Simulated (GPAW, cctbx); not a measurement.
## Bonding in BiRh as X-rays see it

Question: by how much does bonding change the X-ray structure factors of BiRh, how firmly does DFT give the change, and what does a routine refinement make of it?

The structure was built from the NiAs structure type, with a starting volume within about 10 % of a database entry's, and then relaxed; it need not be the stable form. All numbers below are calculated.

**1. Relax the structure**

The density hangs on the geometry, so cell and atoms are relaxed first, with the symmetry held. The cutoff is set higher than for the density because stress converges slowly with plane waves.

Settings: GPAW 26.7.0, PBE, 570 eV, 5×5×3 k-points (along the axes of the calculation cell), Fermi–Dirac width 0.1 eV, BFGS to 0.03 eV/Å.

```text
cell
1.0
     4.090300247    0.000000000    0.000000000
    -2.045150124    3.542303923    0.000000000
     0.000000000    0.000000000    6.123743970
Bi Rh
2 2
Direct
0.000000000 0.000000000 0.000000000
0.000000000 0.000000000 0.500000000
0.333333333 0.666666667 0.250000000
0.666666667 0.333333333 0.750000000
```

```console
$ OMP_NUM_THREADS=1 mpirun -n 4 gpaw python run.py > gpaw.log
```

```text
BFGS:    0      -22.870028        1.532859
BFGS:    1      -22.902024        1.385691
BFGS:    2      -23.045727        0.517894
BFGS:    3      -23.089448        0.651551
...
BFGS:   10      -23.498508        0.446446
BFGS:   11      -23.509552        0.260888
BFGS:   12      -23.514993        0.010700
cell  3.4725 3.4725 8.1183  90.00 90.00 120.00
volume 84.779 A^3, largest force 0.000 eV/A, largest stress 0.08 GPa
```

The cell moved far, while the k-mesh and basis were chosen for the start, so the final shape may be somewhat biased.

After 12 steps the volume has changed by -4.5 % and the energy by -0.645 eV; the largest stress left is 0.08 GPa. It took 3 min on 4 cores of Arm Neoverse N1 (shared host), peak memory 1 GiB.

Relaxed structure: P6_3/mmc (no. 194), a = 3.4725 Å, b = 3.4725 Å, c = 8.1183 Å, α = 90.00°, β = 90.00°, γ = 120.00°.

```
atom  mult.    x    y    z
 Bi1      2    0    0    0
 Rh1      2  1/3  2/3  1/4
```

**2. Density and charge transfer**

X-rays see the whole electron density, so the PAW density is rebuilt with its core regions. Subtracting spherical free atoms from the same code cancels the cores and leaves the deformation density Δρ, the part due to bonding.

Settings: PBE, 450 eV, 8×8×3 k-points (along the axes of the calculation cell), Fermi–Dirac width 0.1 eV; primitive cell of 4 atoms.

```console
$ OMP_NUM_THREADS=1 mpirun -n 4 gpaw python run.py > gpaw.log
```

```text
|iter:   1|       0s |  -23.547307 | +0.08 |       |
|iter:   2|       2s |  -23.581524 | -2.03 | -1.54 |
|iter:   3|       4s |  -27.937329 | -0.73 | -1.55 |
...
|iter:   8|      14s |  -23.393195c| -4.98 | -3.35 |
|iter:   9|      16s |  -23.393227c| -5.74 | -3.85 |
|iter:  10|      18s |  -23.393232c| -7.51c| -4.52c|
```

```text
grid (36, 36, 80)  electrons 256.000  moved by bonding 0.668 e
deformation density beyond 0.5 A of the nuclei: max 0.089, min -0.145 e/A^3
atom        x       y       z   Voronoi charge  moment
Bi1    0.0000  0.0000  0.0000      0.156       0.00
Bi2    0.0000  0.0000  0.5000      0.156       0.00
Rh3    0.3333  0.6667  0.2500     -0.156       0.00
Rh4    0.6667  0.3333  0.7500     -0.156       0.00
mean inner potential of superposed free atoms 25.408 V
total magnetic moment 0.000 muB
```

Deformation density in a plane through the shortest contact of the Bi atom at the origin, in 0.01 e/Å³ (clipped at ±99); x from -1.6 to 4.5 Å, y from 2.4 down to -2.4 Å:

```text
 -2   3   . -14   0   4   3  -1  -2   .   0  -2   0   3   0   1
  0   0  -1   0   2   3   1  -3  -3  -1  -1  -2   0   1   0   0
  1   1   2   4   4   2   0  -1  -2   0   2   2   1   1   1   1
  1   1   2   3   1  -1  -1   0   1   3   5   3   1   1   1   1
  1   1  -1  -1  -1  -3  -3   1   3   3   1  -1   0   0   1   1
  3   1  -2  -2   .  -2  -2   2   4   1 -10   .   5  -1   1   0
  4   2  -1   .   .   .   0   2   4  -1   .   .   .  -3   1   1
  4   1  -1  -2   .  -2  -2   1   3   0   4   . -11   1   3   1
  3   0  -3  -3  -1  -1  -1   1   1   0   0  -2  -1   3   4   1
  1   0  -1  -1   1   3   2   1   1   1   1   0   2   3   2  -2
 -2  -1   0   2   4   4   2   1   1   1   1   1   1   1  -1  -4
 -3  -2   1   3   2   0  -1   0   0   1   0   0  -1  -1  -2  -3
 -2  -1   3   4   0 -15   .   2  -1   1   0  -1  -1  -1   0   0
```

Atoms in or within 0.15 Å of the plane: Bi (0.0, 0.0), Rh (2.9, 0.0) Å. Dots mark points within about 0.45 Å of a nucleus; large values next to them are atomic features.

Rh gains most (-0.16 e) and Bi loses most (+0.16 e), as electronegativity suggests. Along the shortest contact from the Bi atom at the map's origin, Bi–Rh at 2.85 Å, Δρ is +0.04 e/Å³ at the midpoint and highest, +0.04, 1.58 Å from Bi (points within 0.5 Å of a nucleus left out): little piles up between the atoms. Point values carry grid noise of about 0.01 e/Å³. The run needed 10 iterations, 29 s.

**3. Structure factors**

The Fourier components of Δρ, added to those of the free atoms, give the static X-ray structure factors; the Mott–Bethe relation turns them into the Fourier components V of the potential that fast electrons feel.

```text
static structure factors of the conventional cell: F in electrons, V (Mott-Bethe) in volts
   h  k  l      d  |F| table  |F| free   |F| DFT   change   |V| free  |V| DFT  change %
   0  0  2  4.0591    72.057    72.008    71.700   -0.308     3.556    3.830      7.7
   1  0  0  3.0073   107.940   107.922   107.858   -0.064     6.395    6.426      0.5
   1  0  1  2.8200    64.800    64.700    64.692   -0.008     5.694    5.697      0.1
   1  0  2  2.4164   174.965   174.856   174.709   -0.148    11.410   11.456      0.4
   0  0  4  2.0296   199.906   199.796   199.367   -0.430    12.517   12.613      0.8
   1  0  3  2.0116    57.751    57.686    57.449   -0.238     4.431    4.483      1.2
   1  1  0  1.7362   189.169   189.123   189.030   -0.093    10.900   10.915      0.1
   1  0  4  1.6823    94.436    94.430    94.489    0.059     4.066    4.056     -0.2
   1  1  2  1.5963    62.837    62.823    62.955    0.132     1.816    1.797     -1.0
   2  0  0  1.5036    91.024    90.996    91.011    0.015     3.668    3.666     -0.1
   2  0  1  1.4785    50.044    50.066    49.948   -0.118     3.294    3.308      0.4
   1  0  5  1.4287    49.149    49.182    49.223    0.041     3.174    3.169     -0.1
   2  0  2  1.4100   145.294   145.289   145.346    0.057     7.063    7.057     -0.1
   0  0  6  1.3530    59.997    59.908    59.792   -0.115     1.593    1.604      0.7
```

The largest X-ray change is -0.43 e on 004, 0.2 % of |F|. For electrons V goes as (Z − F)/g², so a change of F counts against Z − F, which is small at low angle and wherever the atoms' terms cancel: |V| of 002 moves by +7.7 % (3.56 to 3.83 V) against -0.4 % in |F|. The tabulated Hartree–Fock atoms differ from the free DFT atoms by up to 0.11 e, so the choice of reference atom matters too.

**4. The functional ladder**

The same geometry is run with other functionals, to see whether the bonding signal is larger than the spread between approximations. Free atoms are LDA for LDA and PBE otherwise. Any other changed setting is in the row's label.

| run | ΔF 004 (e) | ΔF 002 (e) | ΔF 103 (e) | q(Rh) (e) | moved (e) | time |
| --- | --- | --- | --- | --- | --- | --- |
| PBE | -0.430 | -0.308 | -0.238 | -0.156 | 0.668 | 29 s |
| LDA | -0.443 | -0.304 | -0.242 | -0.153 | 0.658 | 33 s |
| revPBE | -0.417 | -0.313 | -0.230 | -0.158 | 0.667 | 36 s |

At the base's settings ΔF(004) spans -0.443 to -0.417 e, a spread of 6 % of the PBE value; over the three listed reflections the spread is at most 6 %, so sign and size hold across the functionals. Times are from shared hosts.

**5. What a spherical-atom refinement makes of it**

Routine crystallography fits spherical atoms. To see the bias, intensities are simulated from tabulated atoms plus the DFT change ΔF, so that bonding alone can misfit (2590 reflections of the full sphere, merged to the counts below, to 0.5 Å, 1.5 % proportional noise plus counting noise, assumed isotropic U as listed, Δρ smeared by the mean U) and refined with cctbx over different ranges.

```csv
range,data,R1,GooF,U Bi1 (true 0.0055),U Rh1 (true 0.007),largest shift (Å),"Δρ max, min (e/Å³)"
all data,167,0.0028,0.95,0.0055,0.0070,0.0000,"0.40, -0.47"
"low resolution, d > 0.84",43,0.0029,1.08,0.0054,0.0069,0.0000,"0.23, -0.23"
"high order, d < 0.75",110,0.0028,0.90,0.0055,0.0070,0.0000,"0.28, -0.27"
"occupancies free, d > 0.7",69,0.0027,1.00,0.0054,0.0069,0.0000,"0.21, -0.34"
```

With all data GooF is 0.95, so at this noise the bonding hardly shows; the top residual peak, near noise level, lies 1.74 Å from Bi and 1.74 Å from Bi. No U is off by more than 3 s.u. at low resolution. Symmetry fixes every coordinate, so the shifts are zero by construction. With Bi1 held at 1 and the scale free, the other occupancies refine to Rh1 1.000(0.001), within three s.u. of full.

**6. Answer**

Bonding moves 0.67 e in the primitive cell of BiRh and changes the structure factors of the conventional cell in the table above by at most 0.43 e (004, 0.2 %), and among reflections above 2 % of the strongest by up to 0.4 % (002). The shortest bond, Bi–Rh, has Δρ = +0.04 e/Å³ at its midpoint. At the base's settings ΔF(004) spans -0.443 to -0.417 e, a spread of 6 % of the PBE value; over the three listed reflections the spread is at most 6 %, so sign and size hold across the functionals. With all data GooF is 0.95, so at this noise the bonding hardly shows. Limits: static density, frozen cores, no spin–orbit coupling.

[Outputs are excerpts: Python notices, other lines and further rows are left out; steps that failed or that the build refused (PBEsol, TPSS) are not shown.]

[Logs are printed without paths, hosts, clocks, repeated set-up lines and the standing remarks that a program may print on its own settings, such as how far it seeks lower states.]
